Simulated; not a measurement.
# What other settings do to the phonons of InH (model cell, started as NiAs type), part 2 of 2

Which inputs matter for the phonons of InH (model cell, started as NiAs type), and which break the run?

DFT PBEsol, scalar-relativistic, plane waves, PAW.

So far. Step 2 (Zone-centre response): Before it was imposed, the acoustic sum rule was missed by 3.1e-5 eV/Å². Small misses are needed for a sound result but don't prove that mesh and cutoff are converged. The lowest optical mode is imaginary, 556.8i cm⁻¹, so the energy falls along it. Step 3 (Response at finite wavevector): Symmetry leaves 3 wavevectors to solve. The lowest mode among them, the acoustic zeros apart, lies at q = (0, 0.333, 0) and is imaginary, 684.6i cm⁻¹, so the energy falls along it.

The structure was built from a prototype and need not be the compound's stable phase.

## 5. Test: a typed displacement of 0.01 Å

The change under test: a typed displacement of 0.01 Å. A short step drowns in force noise and a long one picks up anharmonic terms. Against the base run the input also has finite displacements, to which this key belongs, in place of linear response, in the unit cell.

Contents of input.yaml:

```yaml
crystal:
  lattice:
    - [3.325888386, -2.5922e-06, 0.0]
    - [-1.6629419481, 2.8803051285, 0.0]
    - [0.0, 0.0, 6.2413504719]
  atoms:
    - { symbol: In, position: [0.0, 0.0, 0.0] }
    - { symbol: In, position: [0.0, 0.0, 0.5] }
    - { symbol: H, position: [0.3333333333, 0.6666666667, 0.25] }
    - { symbol: H, position: [0.6666666667, 0.3333333333, 0.75] }
kpoints:
  mp_grid: { grid: [12, 12, 6] }
hamiltonian:
  xc: pbesol
scf:
  occupations: { method: methfessel_paxton, width: 0.15 }
output:
  eigenvalues: true
phonons:
  method: fd
  supercell: [1, 1, 1]
  amplitude: 0.01
```

The run is started by

```console
> dft run input.yaml --threads 4 --pin off --max-ram 7168MiB --backend cpu --events-out ev --progress --plain --runs-dir out
```

Numbers of over 12 decimals in the logs are rounded to 6 here.

What it wrote:

```text
[...]
Crystal: 4 atoms, lattice volume = 59.789 Å³
Basis set: ecut = 420 eV, 1185 PW (Γ), exchange–correlation on 48×48×90 points (8 copies of the dense FFT grid, shifted against one another)
Bands: 18, of which v1, the nominal top of the filled ones, is band 14 counted from 1 (13 counted from 0)
Symmetry: 24 space group operations
k-points: 76 of 864
[...]
SCF iter   1: F=—  HF=-11080.237809 eV  |F-HF|=—  |Δ(HF+E_count)|=         —  Δρ=9.16e-3  dr2=4.61e-2  ethr=1.77e-3  ⟨swp⟩=5.4  Hψ=6443  notcnv=0
[...]
SCF iter   9: F=-11080.220438 eV  HF=-11080.220438 eV  |F-HF|=1.82e-12  |Δ(HF+E_count)|=  1.64e-10  S|Δr|=    0.00e0  Δρ=1.11e-7  dr2=7.70e-12  ethr=3.03e-12  ⟨swp⟩=2.6  Hψ=4562  notcnv=0
SCF 1 converged in 9 iterations: F = -11080.220438 eV  dr2 = 7.70e-12
[...]
Symmetry: 2 space group operations
k-points: 242 of 864 (time reversal used)
[...]
iter 1 solved again at ethr=1.70e-7 eV; its pass at ethr=3.10e-3 eV (dr2=4.77e-5 eV) is discarded
[...]
SCF iter   7: F=-11080.220400 eV  HF=-11080.220400 eV  |F-HF|=1.82e-12  |Δ(HF+E_count)|=  1.82e-12  S|Δr|=    0.00e0  Δρ=1.23e-7  dr2=1.05e-11  ethr=1.00e-12  ⟨swp⟩=4.1  Hψ=13141  notcnv=0
SCF 2 converged in 7 iterations: F = -11080.220400 eV  dr2 = 1.05e-11
[...]
SCF iter   6: F=-11080.220461 eV  HF=-11080.220461 eV  |F-HF|=0.00e0  |Δ(HF+E_count)|=  2.73e-11  S|Δr|=    0.00e0  Δρ=2.37e-7  dr2=4.04e-11  ethr=1.00e-12  ⟨swp⟩=4.3  Hψ=13229  notcnv=0
SCF 3 converged in 6 iterations: F = -11080.220461 eV  dr2 = 4.04e-11
[...]
SCF iter   4: F=-11080.220461 eV  HF=-11080.220461 eV  |F-HF|=3.64e-12  |Δ(HF+E_count)|=  7.28e-12  S|Δr|=    0.00e0  Δρ=1.00e-7  dr2=7.76e-12  ethr=1.00e-12  ⟨swp⟩=4.2  Hψ=14543  notcnv=0
SCF 4 converged in 4 iterations: F = -11080.220461 eV  dr2 = 7.76e-12
[...]
SCF converged after 9 iterations
[...]
Free energy (F): -11080.220438 eV
[...]
Internal energy: -11080.220287 eV  (E = F + TS)
E sigma→0 (E₀):  -11080.220400 eV
Entropy (-TS):   -0.000151 eV (-0.038 meV/atom)
Fermi energy:    9.023595 eV
[...]
--- Band table (eV; the first three rows and the last of 76) ---
  k-point 0: bands = [... 10 lower, -1.2283, 2.6958, 3.1684, 12.4961, 14.7712, 14.9720, 17.0456, 17.0456]
  k-point 1: bands = [... 10 lower, -1.1164, 1.6389, 4.4321, 11.5284, 14.8418, 15.3237, 17.1880, 17.1880]
  k-point 2: bands = [... 10 lower, -0.7780, 0.6013, 6.0820, 9.7542, 15.0363, 15.4739, 17.6054, 17.6054]
  k-point 75: bands = [... 10 lower, 5.0412, 5.0412, 5.9067, 5.9067, 8.2960, 8.2960, 13.3807, 13.3807]
--- Phonons: 3 displaced members + reference (amplitude 0.01 Å, Σ member SCF iterations 17) ---
  symmetry images taken by strict's conditions (phonons.symmetry_images: auto; settled by no image being taken that strict refuses)
  ASR residual: 8.639e-5 → 0.000e0 eV/Å²; symmetrization residual: 2.398e-5 eV/Å²
  largest component of a force at the reference: 2.0e-18 eV/Å
  ASR residual per site (eV/Å²): 8.64e-5 8.64e-5 6.44e-5 6.44e-5
[...]
```

Elapsed: 18 s, on 4 threads of Arm Neoverse V1, shared host; peak memory 0.6 GiB; 67 s of CPU time.

This step gave:

```yaml
sum_rule_residual_before_enforcement: 8.64e-5 eV/Å²
```

Patterns of degenerate modes are one choice out of their space. Modes at Γ, with each element's share of the kinetic energy (negative means imaginary):

| mode | frequency (cm⁻¹) | symmetry | In % | H % |
| --- | --- | --- | --- | --- |
| 1 | -556.8 | B1g | 0 | 100 |
| 2 | -336.8 | A2u | 1 | 99 |
| 3 | -327.9 | E1u | 1 | 99 |
| 4 | -327.9 | E1u | 1 | 99 |
| 5 | -228.0 | E2g | 0 | 100 |
| 6 | -228.0 | E2g | 0 | 100 |
| 7 | -42.3 | E2u | 100 | 0 |
| 8 | -42.3 | E2u | 100 | 0 |
| 9 | 0.0 | acoustic | 99 | 1 |
| 10 | 0.0 | acoustic | 99 | 1 |
| 11 | 0.0 | acoustic | 99 | 1 |
| 12 | 131.9 | B2u | 100 | 0 |

With finite displacements and a typed displacement of 0.01 Å in place of linear response, the modes at Γ move by up to 0.2 cm⁻¹.

## 6. Test: Gaussian smearing 0.3 eV

The change under test: Gaussian smearing 0.3 eV. Smearing changes how the states near the Fermi level or the gap screen a displacement. Against the base run the input also has a 2×2×1 q mesh.

input.yaml, the sections that differ from step 5:

```yaml
scf:
  occupations: { method: gaussian, width: 0.3 }
phonons:
  method: dfpt
  qmesh: [2, 2, 1]
  temperatures: { t_max: 1000, t_step: 50 }
  qpath:
    path:
      - [[0.0, 0.0, 0.0], [0.5, 0.0, 0.0], [0.33333333, 0.33333333, 0.0], [0.0, 0.0, 0.0], [0.0, 0.0, 0.5], [0.5, 0.0, 0.5], [0.33333333, 0.33333333, 0.5], [0.0, 0.0, 0.5]]
      - [[0.5, 0.0, 0.5], [0.5, 0.0, 0.0]]
      - [[0.33333333, 0.33333333, 0.5], [0.33333333, 0.33333333, 0.0]]
    npoints: 10
# crystal, kpoints, hamiltonian, output: as in step 5
```

What it wrote:

```text
Engine: dft, aarch64-unknown-linux-gnu
Pseudopotentials: kind: paw
Pseudopotential: In, paw, valence charge 13, recommended cutoff 420 eV (normal), In.paw
Pseudopotential: H, paw, valence charge 1, recommended cutoff 420 eV (normal), H.paw
Functional definition: PBEsol
  exchange = pbesol_x
  correlation = pbesol_c
Crystal: 4 atoms, lattice volume = 59.789 Å³
Basis set: ecut = 420 eV, 1185 PW (Γ), exchange–correlation on 48×48×96 points (8 copies of the dense FFT grid, shifted against one another)
Bands: 18, of which v1, the nominal top of the filled ones, is band 14 counted from 1 (13 counted from 0)
Symmetry: 24 space group operations
k-points: 76 of 864
Non-local potential: In, projectors of the file, l = 0: 2, l = 1: 2, l = 2: 2, l = 3: 2
Non-local potential: H, projectors of the file, l = 0: 2, l = 1: 1
PAW form: soft (Blöchl's): semilocal exchange-correlation on the pseudo side does not see the compensation charge
PAW frozen core: In, regenerated for the run's functional, and the local potential with it (the file was generated under x = pbe(κ = 0.804, μ = 0.219515), c = pbe(β = 0.066725))
PAW one-centre angular grid: In, 590 points (default); XC on 64 Gauss nodes
PAW one-centre angular grid: H, 110 points (default); XC on 64 Gauss nodes
Initial density: superposition of atomic densities (neutral atoms: chi_scale 0, normalization atom), corrected by the library's trained network
Initial wavefunctions: pseudopotential atomic-orbital guess
Functional: x = pbesol(κ = 0.804, μ = 0.123457), c = pbesol(β = 0.046)
SCF iter   1: F=—  HF=-11080.261539 eV  |F-HF|=—  |Δ(HF+E_count)|=         —  Δρ=8.98e-3  dr2=4.40e-2  ethr=1.77e-3  ⟨swp⟩=6.1  Hψ=13687  notcnv=0
automatic band count: the SCF goes on with 22 bands, as 18 were too few: they end inside the smearing window of the response
preconditioner: auto → Kerker (q_TF=auto, 2.404 Å⁻¹)  [metal: Δε(μ)=0.040 eV  Ē_g=17.427 eV  σ=0.300 eV  W_gap=0.07  n_scr=22 (ndim 8)  ℏωp=25.4 eV  f_vac=0.000  D(μ)=1.10/eV (n_scr^D=2)]
SCF iter   2: F=—  HF=-11080.248465 eV  |F-HF|=—  |Δ(HF+E_count)|=   1.31e-2  Δρ=4.44e-3  dr2=1.20e-2  ethr=1.57e-4  ⟨swp⟩=1.0  Hψ=2280  notcnv=0
SCF iter   3: F=—  HF=-11080.244630 eV  |F-HF|=—  |Δ(HF+E_count)|=   3.84e-3  Δρ=7.54e-4  dr2=2.38e-4  ethr=4.28e-5  ⟨swp⟩=2.7  Hψ=2570  notcnv=0
SCF iter   4: F=—  HF=-11080.244638 eV  |F-HF|=—  |Δ(HF+E_count)|=   7.98e-6  Δρ=2.60e-4  dr2=5.14e-5  ethr=8.49e-7  ⟨swp⟩=2.1  Hψ=2335  notcnv=0
SCF iter   5: F=—  HF=-11080.244650 eV  |F-HF|=—  |Δ(HF+E_count)|=   1.21e-5  Δρ=1.70e-4  dr2=1.27e-5  ethr=1.83e-7  ⟨swp⟩=1.0  Hψ=1516  notcnv=0
SCF iter   6: F=—  HF=-11080.244648 eV  |F-HF|=—  |Δ(HF+E_count)|=   1.63e-6  Δρ=3.61e-5  dr2=6.53e-7  ethr=4.55e-8  ⟨swp⟩=2.0  Hψ=2307  notcnv=0
SCF iter   7: F=—  HF=-11080.244646 eV  |F-HF|=—  |Δ(HF+E_count)|=   2.18e-6  Δρ=6.88e-6  dr2=1.49e-8  ethr=2.33e-9  ⟨swp⟩=2.0  Hψ=2484  notcnv=0
SCF iter   8: F=—  HF=-11080.244646 eV  |F-HF|=—  |Δ(HF+E_count)|=   3.29e-9  Δρ=1.47e-6  dr2=7.22e-10  ethr=5.34e-11  ⟨swp⟩=2.3  Hψ=2575  notcnv=0
SCF iter   9: F=-11080.244646 eV  HF=-11080.244646 eV  |F-HF|=3.64e-12  |Δ(HF+E_count)|=  2.75e-10  Δρ=6.93e-8  dr2=3.11e-12  ethr=1.00e-12  ⟨swp⟩=9.1  Hψ=9780  notcnv=0
SCF 1 converged in 9 iterations: F = -11080.244646 eV  dr2 = 3.11e-12
[...]
phonons: the bands overlap, so this run is a metal and interpolates without the dipole-dipole term. If the crystal is really an insulator or semiconductor, its LO-TO splitting is missing
NSCF: frozen V_eff on 76 k-points
NSCF: frozen V_eff on 436 k-points
DFPT response loops at q = (0, 0, 0) (fractional): preconditioner auto → Kerker (q_TF=auto, 2.404 Å⁻¹) (partly filled bands, converged f_vac=0.000); β = 1.00, the filter's whole step (`scf.mixing.beta` (0.50) is not read by the response loops under this deck's `scf.mixing.preconditioner`; to damp them name `kerker` or `kerker_dos`, under which they read `scf.mixing.beta`, and type it under 1.00, their step now; both keys bind the ground state too); Broyden in place of MSR1
NSCF: frozen V_eff on 872 k-points
DFPT response loops at q = (0, -0.5, 0) (fractional): mixed as the last ones told, above
```

Wall time 60 s (4 threads); peak memory 1.6 GiB.

The run was cut off at the time limit after its SCF cycle had converged; no result of it is taken.

The program's message: “Warning: RAYON”

## 7. Results

```json
{
  "highest optical mode at the zone centre (no LO-TO term), base": "132 cm⁻¹",
  "lowest optical zone-centre mode, base": "-557 cm⁻¹",
  "highest optical mode at the zone centre (no LO-TO term), a typed displacement of 0.01 Å": "132 cm⁻¹",
  "lowest optical zone-centre mode, a typed displacement of 0.01 Å": "-557 cm⁻¹"
}
```

**Reading.** With fixed occupations the run ended with an error: fixed occupations on a metal. With finite displacements and a typed displacement of 0.01 Å in place of linear response, the modes at Γ move by up to 0.2 cm⁻¹. With Gaussian smearing 0.3 eV the run was stopped at its time limit after 60 s, which says nothing on the setting. The base run itself has imaginary modes: it ran to its end, but the structure is not a minimum. The q mesh is too sparse to interpolate, so only the solved wavevectors are given. With no gap, or one that is small against the smearing, the frequencies hang on the k mesh and the smearing, most of all near Kohn anomalies. The starting cell was built on a prototype and not taken from a measurement, so the phase need not exist. These are harmonic frequencies at zero temperature: anharmonic shifts, linewidths and thermal expansion are left out.

[Logs are printed without paths, hosts, clocks, repeated set-up lines and the standing remarks that a program may print on its own settings, such as how far it seeks lower states.]

[Hosts, paths, dates, database ids (printed as entryN), source tags and the programs' standing remarks are cut or masked in the printed files.]
